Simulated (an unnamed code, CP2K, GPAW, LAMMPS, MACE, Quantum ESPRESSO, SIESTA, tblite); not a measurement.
# SIESTA on Cu22Zr78 (at. %) with crystalline order left by the classical run (65 atoms): settings against a plane-wave reference, part 2 of 2

Aim: run Cu22Zr78 (at. %) with crystalline order left by the classical run (65 atoms) in SIESTA and see how near its forces come to a plane-wave reference.

Program: SIESTA 5.4.2; the method stands at each step. Banners, paths, timers and routine set-up lines are dropped from the logs unmarked, and long logs keep their key lines alone; longer cuts are marked. The potentials were converted by us to PSML.

So far. Step 2 (PBE, DZP, shift 0.01 Ry, mesh 500 Ry): Forces lie 16 % from the reference's. Step 3 (PBE, SZP, shift 0.01 Ry, mesh 500 Ry): Against the first run (16 %), the force difference from the reference is 19 %, with 845 basis functions against 1235: the smaller basis costs accuracy.

In doubt: a PseudoDojo file used here is known to give poor structures and forces (steps 2, 3, 4), which bears on pressures, cells, forces and phonons.

## Step 4: revPBE, PBE potentials, DZP, shift 0.01 Ry, mesh 500 Ry

Method: Kohn-Sham DFT, revPBE, PseudoDojo 0.4.1 norm-conserving pseudopotentials (converted to PSML), numerical atomic orbitals (DZP), diagonalisation.

input.fdf

```
SystemLabel cell
NumberOfAtoms 65
NumberOfSpecies 2
%block ChemicalSpeciesLabel
  1 29 Cu
  2 40 Zr
%endblock ChemicalSpeciesLabel
LatticeConstant 1.0 Ang
%block LatticeVectors
  11.10125 0.00000 0.00000
  0.00000 11.10125 0.00000
  0.00000 0.00000 11.10125
%endblock LatticeVectors
PAO.BasisSize DZP
PAO.EnergyShift 0.01 Ry
XC.Functional GGA
XC.Authors revPBE
MeshCutoff 500 Ry
%block kgrid_Monkhorst_Pack
  1 0 0 0.0
  0 1 0 0.0
  0 0 1 0.0
%endblock kgrid_Monkhorst_Pack
SolutionMethod diagon
OccupationFunction FD
ElectronicTemperature 580 K
SCF.Mixer.Method Pulay
SCF.Mixer.Weight 0.05
SCF.Mixer.History 8
SCF.Mix Hamiltonian
MaxSCFIterations 300
SCF.DM.Tolerance 1e-04
SCF.H.Tolerance 1.0e-3 eV
WriteForces T
Write.HirshfeldPop T
Write.VoronoiPop T
Write.DM F
Write.H F
XML.Write F
AtomicCoordinatesFormat Fractional
%block AtomicCoordinatesAndAtomicSpecies
[... 65 atom lines left out: the same atoms as in the first run ...]
%endblock AtomicCoordinatesAndAtomicSpecies
```

The run is started by

```
$ OMP_NUM_THREADS=1 mpirun -np 2 siesta < input.fdf > output.txt
```

Log:

```text
Version         : 5.4.2
reinit: System Name:
reinit: System Label: cell
initatom: Reading input for the pseudopotentials and atomic orbitals ----------
Species number:   1 Atomic number:   29 Label: Cu
Species number:   2 Atomic number:   40 Label: Zr
Ground state valence configuration (from tables):   4s01  4p00  3d10  4f00
Ground state valence configuration (from tables):   5s02  5p00  4d02  4f00
---- Processing specs for species: Cu
GGA--PBE XC_GGA_X_PBE--XC_GGA_C_PBE pb
Semicore shell(s) with  8 electrons included in the valence for Cu
[... lines left out ...]
stepf: Fermi-Dirac step function
        iscf     Eharris(eV)        E_KS(eV)     FreeEng(eV)     dDmax    Ef(eV) dHmax(eV)
[... lines left out ...]
SCF Convergence by DM+H criterion
[... lines left out ...]
SCF cycle converged after 30 iterations
[... lines left out ...]
   Max    0.860954
[... lines left out ...]
   Max    0.860954    constrained
Stress tensor Voigt[x,y,z,yz,xz,xy] (kbar):        2.91        1.68       17.73        2.55        4.44       -2.01
[... lines left out ...]
siesta: FreeEng =   -142461.955273
[... lines left out ...]
siesta:       Ion-ion =  -70057.223523
siesta:         Total = -142461.211330
siesta:         Fermi =      -4.597916
siesta: Stress tensor (static) (eV/Ang**3):
siesta:     0.001814   -0.001258    0.002770
siesta:    -0.001257    0.001047    0.001589
siesta:     0.002770    0.001589    0.011069
siesta: Cell volume =       1368.093090 Ang**3
siesta: Pressure (static):
siesta:                Solid            Molecule  Units
siesta:          -0.00005058         -0.00006931  Ry/Bohr**3
siesta:          -0.00464362         -0.00636359  eV/Ang**3
siesta:          -7.43990392        -10.19559412  kBar
    Orbital volume contribution        =          70.526281 eV
    (Free)E + p_basis*V_orbitals       =     -142391.428992 eV
    (Free)Eharris+ p_basis*V_orbitals  =     -142391.429004 eV
Hirshfeld Atomic Populations:
Atom #   charge [q] valence [e]  Species
     1     0.380459   18.619541  Cu
     2     0.356198   18.643802  Cu
     3     0.376832   18.623168  Cu
[...]
15    -0.050043   12.050043  Zr
    16    -0.147700   12.147700  Zr
    17    -0.016974   12.016974  Zr
[...]
--------------------
 Total     0.000005
Voronoi Atomic Populations:
Atom #   charge [q] valence [e]  Species
[...]
13     0.107963   18.892037  Cu
    14     0.110386   18.889614  Cu
[...]
64    -0.033255   12.033255  Zr
    65    -0.024366   12.024366  Zr
--------------------
 Total     0.000005
```

Against the reference:

```
r.m.s. force component                  : 0.2917 eV/Å
r.m.s. difference of force components   : 51.74 meV/Å
longest difference of force vectors     : 182 meV/Å
force difference over r.m.s. force      : 18.88 %
slope of forces against the reference's : 1.048
correlation of force components         : 0.9852
pressure                                : -0.7439 GPa
pressure difference                     : 0.0978 GPa
```

Against the first run (16 %), the force difference from the reference is 19 %; the model has changed, so this is no error of the program alone.

## Step 5: Side by side

Differences are against the plane-wave reference, forces as r.m.s. over components; share is that over the reference's r.m.s. force, slope the least-squares factor from reference forces to these. Total energies of different programs have different zeros and aren't compared.

```
                                                           run  Δ force, r.m.s. (meV/Å)  share (%)  slope  Δ pressure (GPa)
                                                     reference                        -          -      -                 -
                   SIESTA PBE, DZP, shift 0.01 Ry, mesh 500 Ry                     43.6       15.9  1.042             -1.76
          SIESTA PBE, SZP, shift 0.01 Ry, mesh 500 Ry (coarse)                     52.5       19.1  1.047            -0.590
SIESTA revPBE, PBE potentials, DZP, shift 0.01 Ry, mesh 500 Ry                     51.7       18.9  1.048            0.0978
```

Rows marked coarse were listed beforehand as settings not expected to be converged; some can still land near the reference.

## Step 6: Results

| Property | Result |
| --- | --- |
| nearest in forces | SIESTA PBE, DZP, shift 0.01 Ry, mesh 500 Ry, 16 % |

In words: The PBE run in local orbitals, coarse settings apart, differs by 16 % (SIESTA PBE, DZP, shift 0.01 Ry, mesh 500 Ry); basis, grid and potentials can all enter. Rows with another functional or a dispersion term differ by 19 % (SIESTA revPBE, PBE potentials, DZP, shift 0.01 Ry, mesh 500 Ry), which mixes the change of model with differences of basis and potentials, some of them made for another functional. Runs with settings chosen to be coarse differ by 19 % (SIESTA PBE, SZP, shift 0.01 Ry, mesh 500 Ry), their programs' other errors included. In pressure, SIESTA PBE, DZP, shift 0.01 Ry, mesh 500 Ry misses by -1.8 GPa, at the same functional. The potentials hold different valence shells: 766 electrons in the reference, 878 in SIESTA; this bears on differences. The reference's pressure holds the uncorrected Pulay stress of its 60 Ry basis, so small pressure differences, and their order, may be the reference's own error. A potential file of the SIESTA runs is in doubt, which bears on their forces and pressure. The quench rate of 3 K/ps is many orders above laboratory rates, so the cell is likely richer in defects and strain than a real sample. The network of bonds at the start is that of the classical potential that made the cell, and needn't be the one that DFT or experiment would give. The electronic-structure runs sample only Γ, in a cell whose shortest periodic width is 11 Å, which is coarse for a cell with partly filled levels.

[Also dropped from logs without a mark: logging warnings of Python, and SIESTA's first energy breakdown and zero terms.]

[Logs are printed without paths, hosts, clocks, repeated set-up lines and the standing remarks that a program may print on its own settings, such as how far it seeks lower states.]

[Hosts, paths, dates, database ids (printed as entryN), source tags and the programs' standing remarks are cut or masked in the printed files.]

[This study's Quantum ESPRESSO runs used version 7.5.]
